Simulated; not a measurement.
## How settings change the result for 2H-MoS2 hexagonal flake, bare edges (36 atoms)

One fixed geometry of 2H-MoS2 hexagonal flake, bare edges (36 atoms) is solved on a ladder of settings. A setting counts as converged where the r.m.s. difference of forces stays under 1 % of the r.m.s. force.

Calculated with an electronic-structure code; Kohn-Sham DFT, PBE, PAW (set soft_2), plane waves.

**1. Set-up**

The cell holds 36 atoms: 12 Mo and 24 S. Cell: a = 19.480 Å, b = 19.122 Å, c = 13.130 Å, α = 90.0°, β = 90.0°, γ = 90.0°. It derives from MoS2 (2H-MoS2). 2H-MoS2 (a = 3.16 Å), rectangular cell with x along the zigzag direction; hexagon of inner radius 6 Å, 10 Å of vacuum; not relaxed, displaced by a Gaussian of 0.02 Å. Vacuum lies along a, b and c.

What the set-up can't give: The main run has no spin polarisation, so moments on Mo can't form in it, and no Hubbard term.

**2. Plane-wave single point**

This run is the reference for what follows, at a cutoff of 420 eV.

The input, input.yaml:

```yaml
crystal:
  lattice:
    - [19.48, 0.0, 0.0]
    - [0.0, 19.12213, 0.0]
    - [0.0, 0.0, 13.13]
  atoms:
    - { symbol: Mo, position: [0.25585, 0.45223, 0.49969] }
    - { symbol: S, position: [0.25626, 0.54606, 0.6185] }
    - { symbol: S, position: [0.25588, 0.54788, 0.38186] }
    - { symbol: Mo, position: [0.33805, 0.30856, 0.49898] }
    - { symbol: S, position: [0.4181, 0.26207, 0.6215] }
    - { symbol: S, position: [0.41895, 0.26169, 0.38169] }
    - { symbol: Mo, position: [0.41765, 0.45338, 0.49965] }
    - { symbol: S, position: [0.33758, 0.40245, 0.62047] }
    - { symbol: S, position: [0.33952, 0.40438, 0.38066] }
    - { symbol: Mo, position: [0.33752, 0.59683, 0.5006] }
    - { symbol: S, position: [0.41923, 0.54912, 0.61893] }
    - { symbol: S, position: [0.41988, 0.5475, 0.38382] }
    - { symbol: Mo, position: [0.41703, 0.73691, 0.49899] }
    - { symbol: S, position: [0.33738, 0.68985, 0.62036] }
    - { symbol: S, position: [0.3389, 0.69088, 0.38228] }
    - { symbol: Mo, position: [0.49862, 0.30968, 0.50147] }
    - { symbol: S, position: [0.58263, 0.26117, 0.61999] }
    - { symbol: S, position: [0.58024, 0.26034, 0.37941] }
    - { symbol: Mo, position: [0.58114, 0.45231, 0.50024] }
    - { symbol: S, position: [0.50036, 0.40361, 0.6184] }
    - { symbol: S, position: [0.49997, 0.40567, 0.381] }
    - { symbol: Mo, position: [0.50074, 0.59623, 0.49855] }
    - { symbol: S, position: [0.57953, 0.54862, 0.61687] }
    - { symbol: S, position: [0.57969, 0.54589, 0.38138] }
    - { symbol: Mo, position: [0.58185, 0.74052, 0.49817] }
    - { symbol: S, position: [0.50122, 0.69071, 0.61972] }
    - { symbol: S, position: [0.49898, 0.69027, 0.37972] }
    - { symbol: Mo, position: [0.6627, 0.30985, 0.50317] }
    - { symbol: Mo, position: [0.74391, 0.45267, 0.49913] }
    - { symbol: S, position: [0.66203, 0.40484, 0.61545] }
    - { symbol: S, position: [0.66227, 0.40395, 0.3824] }
    - { symbol: Mo, position: [0.66179, 0.59726, 0.5008] }
    - { symbol: S, position: [0.743, 0.5465, 0.61993] }
    - { symbol: S, position: [0.74247, 0.54618, 0.38086] }
    - { symbol: S, position: [0.66153, 0.68862, 0.6195] }
    - { symbol: S, position: [0.6622, 0.69105, 0.37839] }
kpoints:
  mp_grid: { grid: [1, 1, 1] }
hamiltonian:
  xc: pbe
scf:
  occupations: { method: fermi_dirac, width: 0.05 }
output:
  forces: true
  populations: true
  dos:
    method: { smearing: { sigma: 0.15 } }
    de: 0.1
    projected: { site_lists: { Mo: [Mo], S: [S] } }
  eigenvalues: true
  write_density: true
  write_potential: true
  volumetric_format: npy
  elf: true
```

Run with:

```bash
dft run input.yaml --threads 8 --pin off --max-ram 15872MiB --backend cpu --events-out ev --progress --plain --runs-dir out
```

Numbers of over 12 decimals in the logs are rounded to 6 here.

Log:

```text
Engine: dft, x86_64-unknown-linux-gnu
Pseudopotentials: kind: paw
Pseudopotential: Mo, paw, valence charge 14, recommended cutoff 420 eV (normal), Mo.paw
Pseudopotential: S, paw, valence charge 6, recommended cutoff 420 eV (normal), S.paw
[... 5 lines on functional and potentials left out ...]
Crystal: 36 atoms, lattice volume = 4890.913 Å³
Basis set: ecut = 420 eV, 95589 PW (Γ), exchange–correlation on 270×256×180 points (8 copies of the dense FFT grid, shifted against one another)
Bands: 192, of which v1, the nominal top of the filled ones, is band 156 counted from 1 (155 counted from 0)
Symmetry: 1 space group operations
Space group: P1 (ITA 1), of the structure as read, at distance tolerance 1.7e-4 Å
k-points: 1
[... 5 lines on functional and potentials left out ...]
Initial density: superposition of atomic densities (neutral atoms: chi_scale 0, normalization atom), corrected by the library's trained network
Initial wavefunctions: pseudopotential atomic-orbital guess
Functional: x = pbe(κ = 0.804, μ = 0.219515), c = pbe(β = 0.066725)
SCF iter   1: F=—  HF=-81127.740575 eV  |F-HF|=—  |Δ(HF+E_count)|=         —  Δρ=4.99e-3  dr2=2.76e0  ethr=1.77e-3  ⟨swp⟩=8.0  Hψ=853  notcnv=0
preconditioner: auto → LDOS  [insulator: Δε(μ)=0.172 eV  Ē_g=6.590 eV  σ=0.050 eV  W_gap=0.69  n_scr=430 (ndim 8)  ℏωp=7.8 eV  f_vac=0.795  D(μ)=19.26/eV (n_scr^D=46)  ε∞_Penn≈2.4  β→1.0]
SCF iter   2: F=—  HF=-81127.681490 eV  |F-HF|=—  |Δ(HF+E_count)|=   5.91e-2  Δρ=2.97e-3  dr2=9.79e-1  ethr=8.83e-4  ⟨swp⟩=3.0  Hψ=355  notcnv=0  defer=8
SCF iter   3: F=—  HF=-81127.597694 eV  |F-HF|=—  |Δ(HF+E_count)|=   8.38e-2  Δρ=1.05e-3  dr2=1.54e-1  ethr=3.14e-4  ⟨swp⟩=2.0  Hψ=274  notcnv=0  defer=8
SCF iter   4: F=—  HF=-81127.588315 eV  |F-HF|=—  |Δ(HF+E_count)|=   9.38e-3  Δρ=3.16e-4  dr2=1.17e-2  ethr=4.93e-5  ⟨swp⟩=2.0  Hψ=237  notcnv=0  defer=8
SCF iter   5: F=—  HF=-81127.588122 eV  |F-HF|=—  |Δ(HF+E_count)|=   1.93e-4  Δρ=1.22e-4  dr2=1.35e-3  ethr=3.74e-6  ⟨swp⟩=2.0  Hψ=291  notcnv=0  defer=8
SCF iter   6: F=—  HF=-81127.588409 eV  |F-HF|=—  |Δ(HF+E_count)|=   2.87e-4  Δρ=4.71e-5  dr2=2.36e-4  ethr=4.33e-7  ⟨swp⟩=2.0  Hψ=268  notcnv=0  defer=8
SCF iter   7: F=—  HF=-81127.588469 eV  |F-HF|=—  |Δ(HF+E_count)|=   6.00e-5  Δρ=1.73e-5  dr2=2.92e-5  ethr=7.56e-8  ⟨swp⟩=2.0  Hψ=290  notcnv=0  defer=8
SCF iter   8: F=—  HF=-81127.587527 eV  |F-HF|=—  |Δ(HF+E_count)|=   9.42e-4  Δρ=4.86e-6  dr2=2.20e-6  ethr=9.37e-9  ⟨swp⟩=2.0  Hψ=302  notcnv=0  defer=8
SCF iter   9: F=—  HF=-81127.587531 eV  |F-HF|=—  |Δ(HF+E_count)|=   3.77e-6  Δρ=2.00e-6  dr2=4.81e-7  ethr=7.05e-10  ⟨swp⟩=2.0  Hψ=298  notcnv=0  defer=8
SCF iter  10: F=—  HF=-81127.587532 eV  |F-HF|=—  |Δ(HF+E_count)|=   8.74e-7  Δρ=1.18e-6  dr2=2.13e-7  ethr=1.54e-10  ⟨swp⟩=2.0  Hψ=271  notcnv=0  defer=8
SCF iter  11: F=-81127.587532 eV  HF=-81127.587532 eV  |F-HF|=8.59e-8  |Δ(HF+E_count)|=   9.44e-8  Δρ=4.50e-7  dr2=2.96e-8  ethr=3.21e-11  ⟨swp⟩=20.0  Hψ=1467  notcnv=0
SCF 1 converged in 11 iterations: F = -81127.587532 eV  dr2 = 2.96e-8
  greatest PAW one-centre occupation: 0.998 electrons in one spin orbital (limit 2), on the Mo atom at site 21 (counted from 0), in its partial waves of l = 0
WARN: The output density's exchange-correlation potential varies sharply where the density is thin. Do not read a vacuum level from v_tot or v_xc, or from such a field of the output density. On a cell that repeats whose density bears no net charge and no dipole along the vacuum's axis use v_es (v_loc + v_h of the components); [...]
SCF converged after 11 iterations
Free energy (F): -81127.587532 eV
Harris-Foulkes:  -81127.587532 eV  (|F-HF|=8.59e-8)
Internal energy: -81127.410460 eV  (E = F + TS)
E sigma→0 (E₀):  -81127.498996 eV
Entropy (-TS):   -0.177072 eV (-4.919 meV/atom)
Fermi energy:    -2.808278 eV
--- Per-component energies (eV) ---
  E_band       = -6035.287758
  E_kinetic    = 7820.286103
  E_local      = -138800.484358  (includes V_loc(G=0)·N_el)
  E_nonlocal   = 2404.065330
  E_hartree    = 64596.496381
  E_xc         = -4504.955360
  E_vxc        = -4808.341365  (∫ρ·V_xc dr)
  E_paw        = -52820.861422  (= ΣΔE_a)
  E_vpaw       = -1843.831221  (= ΣTr[D̂ρ^β])
  E_aug_tail   = 0.000506  (compensation charges beyond the density's cutoff)
  E_ewald      = 40178.042358
  E_smearing   = -0.177072  (= −TS)
  E_closure    = -0.000000  (closes the sum)
  Σ components = -81127.587532   (vs F -81127.587532, Δ=0.00e0)
--- Forces (eV/Å), atoms counted from 1 ---
  atom   1  Mo     2.33560380     1.05236869    -0.03123805
  atom   2  S     -0.10820716    -0.60295134    -0.48618637
  atom   3  S     -0.06291322    -0.71909998     0.55944442
  atom   4  Mo     1.90871008     1.25465564     0.12293361
  atom   5  S     -0.61726698     0.19935797    -0.68132223
  atom   6  S     -0.67926510     0.13578186     0.49030743
  atom   7  Mo     0.80074406    -0.35288488     0.63103422
  atom   8  S     -1.00660846    -0.23898117    -0.75194003
  atom   9  S     -1.34407846    -0.46886260     0.44855522
  atom  10  Mo    -0.77156430    -0.19626862     0.09581416
  atom  11  S      0.00845952    -0.13794672    -0.06045134
  atom  12  S     -0.27300005     0.19659048    -0.55297580
  atom  13  Mo     0.47743020    -2.04400308     0.37900461
  atom  14  S      0.49829974     0.63953959    -0.46819740
[...]
atom  35  S     -0.46968206     0.94574616    -0.51910043
  atom  36  S     -0.61704994     0.57902061     0.79124765
  max |Σ_I F_I| component: 2.92e-5 eV/Å
--- Band table (eV) ---
  k-point 0: bands = ["-64.3940", "-64.3909", "-64.3734", "-64.3604", [... 176 levels ...], "-0.9774", "-0.9271", "-0.8794", "-0.8415", "-0.6548", "-0.6350", "-0.4344", "-0.3559", "-0.2690", "-0.0268", "0.0402", "0.2113"]
--- Löwdin populations: 36 sites ---
  site symbol       q [e]
     0     Mo     13.5363
     1      S      6.2075
     2      S      6.2218
[...]
35      S      6.2192
  spilling = 0.007507 (of n_electrons = 312.000000)
```

Run time: 8.4 s. Hardware: 8 threads of AMD EPYC 9R45, shared host; peak memory 3.6 GiB.

The program notes that the exchange-correlation potential is rough where the density is thin.

Numbers from this run:

```
free energy                             : -81127.5875 eV
free energy per atom                    : -2253.5441 eV/atom
SCF cycles                              : 11
r.m.s. force component                  : 0.7698 eV/Å
longest force                           : 2.901 eV/Å
Fermi energy                            : -2.808 eV
levels partly filled by over 2 per cent : 5
spilling of the projection              : 0.007507
```

The r.m.s. force component of 0.77 eV/Å sets the scale for the differences below.

**3. Cutoff 300 eV**

A lower cutoff means fewer plane waves; the question is what that does to the forces. It goes from 420 to 300 eV.

input.yaml, the sections that differ from step 2:

```yaml
output:
  forces: true
  populations: true
  dos:
    method: { smearing: { sigma: 0.08 } }
    de: 0.1
    projected: { site_lists: { Mo: [Mo], S: [S] } }
  eigenvalues: true
basis:
  ecutwfc: "300 eV"
# crystal, kpoints, hamiltonian, scf: as in step 2
```

Log:

```text
Warning: basis.ecutwfc = 300 eV is below the records' recommended 420 eV, and the density's cutoff is lower with it unless basis.ecutrho_ratio is high enough to keep the records' density cutoff: compare with a run at a higher cutoff
[...]
Crystal: 36 atoms, lattice volume = 4890.913 Å³
Basis set: ecut = 300 eV, 57717 PW (Γ), exchange–correlation on 240×240×150 points (8 copies of the dense FFT grid, shifted against one another)
Bands: 192, of which v1, the nominal top of the filled ones, is band 156 counted from 1 (155 counted from 0)
Symmetry: 1 space group operations
[...]
k-points: 1
[...]
SCF iter   1: F=—  HF=-81126.797070 eV  |F-HF|=—  |Δ(HF+E_count)|=         —  Δρ=5.14e-3  dr2=2.87e0  ethr=1.77e-3  ⟨swp⟩=8.0  Hψ=876  notcnv=0  defer=3
[...]
SCF iter  11: F=-81126.625978 eV  HF=-81126.625977 eV  |F-HF|=9.79e-8  |Δ(HF+E_count)|=   1.91e-7  Δρ=4.68e-7  dr2=3.28e-8  ethr=3.21e-11  ⟨swp⟩=14.0  Hψ=735  notcnv=0
SCF 1 converged in 11 iterations: F = -81126.625978 eV  dr2 = 3.28e-8
[...]
SCF converged after 11 iterations
Free energy (F): -81126.625978 eV
[...]
Internal energy: -81126.449092 eV  (E = F + TS)
E sigma→0 (E₀):  -81126.537535 eV
Entropy (-TS):   -0.176885 eV (-4.913 meV/atom)
Fermi energy:    -2.809598 eV
[...]
--- Forces (eV/Å), atoms counted from 1 ---
  atom   1  Mo     2.31089239     1.04537465    -0.03194095
  atom   2  S     -0.11428073    -0.59794335    -0.47291511
  atom   3  S     -0.06884918    -0.71483745     0.54698091
  atom   4  Mo     1.89093400     1.23325588     0.12381590
  atom   5  S     -0.61767712     0.19192121    -0.66884215
  atom   6  S     -0.67883828     0.12752792     0.47621150
  atom   7  Mo     0.80120365    -0.35668070     0.63675426
  atom   8  S     -1.00758341    -0.23664502    -0.73333042
  atom   9  S     -1.34748526    -0.46819123     0.42735393
  atom  10  Mo    -0.78519737    -0.19352035     0.09580666
  atom  11  S      0.00878553    -0.13880043    -0.04056232
  atom  12  S     -0.27535588     0.19799526    -0.57640678
  atom  13  Mo     0.47157176    -2.01870443     0.38337572
  atom  14  S      0.49192201     0.64482021    -0.45419977
[...]
atom  35  S     -0.46418272     0.95312886    -0.50564311
  atom  36  S     -0.61122400     0.58238746     0.77922507
  max |Σ_I F_I| component: 3.89e-5 eV/Å
--- Band table (eV) ---
[...]
--- Löwdin populations: 36 sites ---
  site symbol       q [e]
     0     Mo     13.5370
     1      S      6.2074
     2      S      6.2216
[...]
35      S      6.2191
  spilling = 0.007471 (of n_electrons = 312.000000)
```

The job ended after 5.2 s (8 threads; peak memory 2.4 GiB).

The program notes that the cutoff lies under the one recommended for these potentials.

Forces differ from the reference by 11 meV/Å r.m.s., 1.5 % of their size, over a tolerance of 1 %; the energy by +27 meV/atom. The setting is coarser than the default on purpose.

**4. Repeat of the reference**

The input is that of the reference in all keys that bear on the result, so the run is a repeat.

input.yaml, as its differences from that of step 3:

```diff
@@ -17,3 +17,3 @@
   dos:
-    method: { smearing: { sigma: 0.08 } }
+    method: { smearing: { sigma: 0.15 } }
     de: 0.1
@@ -21,3 +21 @@
   eigenvalues: true
-basis:
-  ecutwfc: "300 eV"
```

Log:

```text
[...]
Crystal: 36 atoms, lattice volume = 4890.913 Å³
Basis set: ecut = 420 eV, 95589 PW (Γ), exchange–correlation on 270×256×180 points (8 copies of the dense FFT grid, shifted against one another)
Bands: 192, of which v1, the nominal top of the filled ones, is band 156 counted from 1 (155 counted from 0)
Symmetry: 1 space group operations
[...]
k-points: 1
[...]
SCF iter   1: F=—  HF=-81127.740575 eV  |F-HF|=—  |Δ(HF+E_count)|=         —  Δρ=4.99e-3  dr2=2.76e0  ethr=1.77e-3  ⟨swp⟩=8.0  Hψ=853  notcnv=0
[...]
SCF iter  10: F=—  HF=-81127.587532 eV  |F-HF|=—  |Δ(HF+E_count)|=   8.74e-7  Δρ=1.18e-6  dr2=2.13e-7  ethr=1.54e-10  ⟨swp⟩=2.0  Hψ=271  notcnv=0  defer=8
SCF iter  11: F=-81127.587532 eV  HF=-81127.587532 eV  |F-HF|=8.60e-8  |Δ(HF+E_count)|=   9.44e-8  Δρ=4.49e-7  dr2=2.95e-8  ethr=3.21e-11  ⟨swp⟩=14.0  Hψ=740  notcnv=0
SCF 1 converged in 11 iterations: F = -81127.587532 eV  dr2 = 2.95e-8
[...]
SCF converged after 11 iterations
Free energy (F): -81127.587532 eV
[...]
Internal energy: -81127.410460 eV  (E = F + TS)
E sigma→0 (E₀):  -81127.498996 eV
Entropy (-TS):   -0.177072 eV (-4.919 meV/atom)
Fermi energy:    -2.808278 eV
[...]
Σ components = -81127.587532   (vs F -81127.587532, Δ=0.00e0)
--- Forces (eV/Å), atoms counted from 1 ---
  atom   1  Mo     2.33560686     1.05237026    -0.03123849
  atom   2  S     -0.10820705    -0.60295155    -0.48618639
  atom   3  S     -0.06291324    -0.71910013     0.55944436
  atom   4  Mo     1.90871580     1.25465644     0.12293371
[...]
atom  36  S     -0.61705004     0.57902081     0.79124759
  max |Σ_I F_I| component: 1.80e-5 eV/Å
--- Band table (eV) ---
[...]
--- Löwdin populations: 36 sites ---
  site symbol       q [e]
     0     Mo     13.5363
     1      S      6.2075
     2      S      6.2218
[...]
35      S      6.2192
  spilling = 0.007507 (of n_electrons = 312.000000)
```

Run time: 7.8 s. Hardware: 8 threads; peak memory 3.6 GiB.

Forces differ from the reference by 0.003 meV/Å r.m.s., 3.0e-4 % of their size.

**5. Dispersion D4**

Semilocal functionals miss long-range dispersion, so a term for it is added. Such a term doesn't depend on the density, so the levels stay.

This step: Kohn-Sham DFT, PBE+D4, PAW (set soft_2), plane waves.

input.yaml, as its differences from that of step 4:

```diff
@@ -11,2 +11,3 @@
   xc: pbe
+  dispersion: d4
 scf:
```

Log:

```text
[...]
Crystal: 36 atoms, lattice volume = 4890.913 Å³
Basis set: ecut = 420 eV, 95589 PW (Γ), exchange–correlation on 270×256×180 points (8 copies of the dense FFT grid, shifted against one another)
Bands: 192, of which v1, the nominal top of the filled ones, is band 156 counted from 1 (155 counted from 0)
Symmetry: 1 space group operations
[...]
k-points: 1
[...]
SCF iter   1: F=—  HF=-81135.644129 eV  |F-HF|=—  |Δ(HF+E_count)|=         —  Δρ=4.99e-3  dr2=2.76e0  ethr=1.77e-3  ⟨swp⟩=8.0  Hψ=853  notcnv=0
[...]
SCF iter  10: F=—  HF=-81135.491086 eV  |F-HF|=—  |Δ(HF+E_count)|=   8.74e-7  Δρ=1.18e-6  dr2=2.13e-7  ethr=1.54e-10  ⟨swp⟩=2.0  Hψ=271  notcnv=0  defer=8
SCF iter  11: F=-81135.491086 eV  HF=-81135.491086 eV  |F-HF|=8.60e-8  |Δ(HF+E_count)|=   9.44e-8  Δρ=4.49e-7  dr2=2.95e-8  ethr=3.21e-11  ⟨swp⟩=14.0  Hψ=740  notcnv=0
SCF 1 converged in 11 iterations: F = -81135.491086 eV  dr2 = 2.95e-8
[...]
SCF converged after 11 iterations
Free energy (F): -81135.491086 eV
[...]
Internal energy: -81135.314015 eV  (E = F + TS)
E sigma→0 (E₀):  -81135.402551 eV
Entropy (-TS):   -0.177072 eV (-4.919 meV/atom)
Fermi energy:    -2.808278 eV
[...]
Σ components = -81135.491086   (vs F -81135.491086, Δ=0.00e0)
--- Forces (eV/Å), atoms counted from 1 ---
  atom   1  Mo     2.42244918     1.05849552    -0.03102297
  atom   2  S     -0.01732360    -0.61295798    -0.54842243
  atom   3  S      0.02872659    -0.72933225     0.62139839
  atom   4  Mo     1.97444304     1.32689472     0.12312167
[...]
atom  36  S     -0.67220193     0.50367014     0.85621235
  max |Σ_I F_I| component: 1.80e-5 eV/Å
--- Band table (eV) ---
[...]
--- Löwdin populations: 36 sites ---
  site symbol       q [e]
     0     Mo     13.5363
     1      S      6.2075
     2      S      6.2218
[...]
35      S      6.2192
  spilling = 0.007507 (of n_electrons = 312.000000)
```

It took 7.8 s on 8 threads; peak memory 3.6 GiB.

Forces differ from the reference by 63 meV/Å r.m.s., 8.2 % of their size.

**6. Cutoff 600 eV**

The basis is enlarged, to see how much basis error the reference still holds. It goes from 420 to 600 eV.

This step: Kohn-Sham DFT, PBE, PAW (set soft_2), plane waves.

input.yaml, as its differences from that of step 5:

```diff
@@ -11,3 +11,2 @@
   xc: pbe
-  dispersion: d4
 scf:
@@ -22 +21,3 @@
   eigenvalues: true
+basis:
+  ecutwfc: "600 eV"
```

Log:

```text
[...]
Crystal: 36 atoms, lattice volume = 4890.913 Å³
Basis set: ecut = 600 eV, 163273 PW (Γ), exchange–correlation on 320×320×216 points (8 copies of the dense FFT grid, shifted against one another)
Bands: 192, of which v1, the nominal top of the filled ones, is band 156 counted from 1 (155 counted from 0)
Symmetry: 1 space group operations
[...]
k-points: 1
[...]
SCF iter   1: F=—  HF=-81127.761283 eV  |F-HF|=—  |Δ(HF+E_count)|=         —  Δρ=5.00e-3  dr2=2.76e0  ethr=1.77e-3  ⟨swp⟩=8.0  Hψ=860  notcnv=0
[...]
SCF iter  10: F=—  HF=-81127.607468 eV  |F-HF|=—  |Δ(HF+E_count)|=   4.87e-7  Δρ=1.19e-6  dr2=2.13e-7  ethr=1.55e-10  ⟨swp⟩=2.0  Hψ=271  notcnv=0  defer=8
SCF iter  11: F=-81127.607468 eV  HF=-81127.607468 eV  |F-HF|=1.59e-8  |Δ(HF+E_count)|=   3.96e-8  Δρ=4.49e-7  dr2=2.91e-8  ethr=3.21e-11  ⟨swp⟩=14.0  Hψ=732  notcnv=0
SCF 1 converged in 11 iterations: F = -81127.607468 eV  dr2 = 2.91e-8
[...]
SCF converged after 11 iterations
Free energy (F): -81127.607468 eV
[...]
Internal energy: -81127.430391 eV  (E = F + TS)
E sigma→0 (E₀):  -81127.518930 eV
Entropy (-TS):   -0.177077 eV (-4.919 meV/atom)
Fermi energy:    -2.808296 eV
[...]
Σ components = -81127.607468   (vs F -81127.607468, Δ=0.00e0)
--- Forces (eV/Å), atoms counted from 1 ---
  atom   1  Mo     2.33645165     1.05256762    -0.03122739
  atom   2  S     -0.10795214    -0.60304884    -0.48663027
  atom   3  S     -0.06264755    -0.71919631     0.55989208
  atom   4  Mo     1.90933820     1.25529474     0.12295214
[...]
atom  36  S     -0.61727287     0.57885254     0.79170656
  max |Σ_I F_I| component: 3.08e-5 eV/Å
--- Band table (eV) ---
[...]
--- Löwdin populations: 36 sites ---
  site symbol       q [e]
     0     Mo     13.5363
     1      S      6.2075
     2      S      6.2218
[...]
35      S      6.2193
  spilling = 0.007508 (of n_electrons = 312.000000)
```

Wall time 12 s (8 threads); peak memory 5.8 GiB.

Forces differ from the reference by 0.36 meV/Å r.m.s., 0.047 % of their size, well within a tolerance of 1 %; the energy by -0.55 meV/atom. It took 12 s and 11 cycles; the reference's time can't be set against it, since the two runs asked for unlike analyses.

(Part 1 of 2 ends here.)

[Logs are printed without paths, hosts, clocks, repeated set-up lines and the standing remarks that a program may print on its own settings, such as how far it seeks lower states.]

[Hosts, paths, dates, database ids (printed as entryN), source tags and the programs' standing remarks are cut or masked in the printed files.]
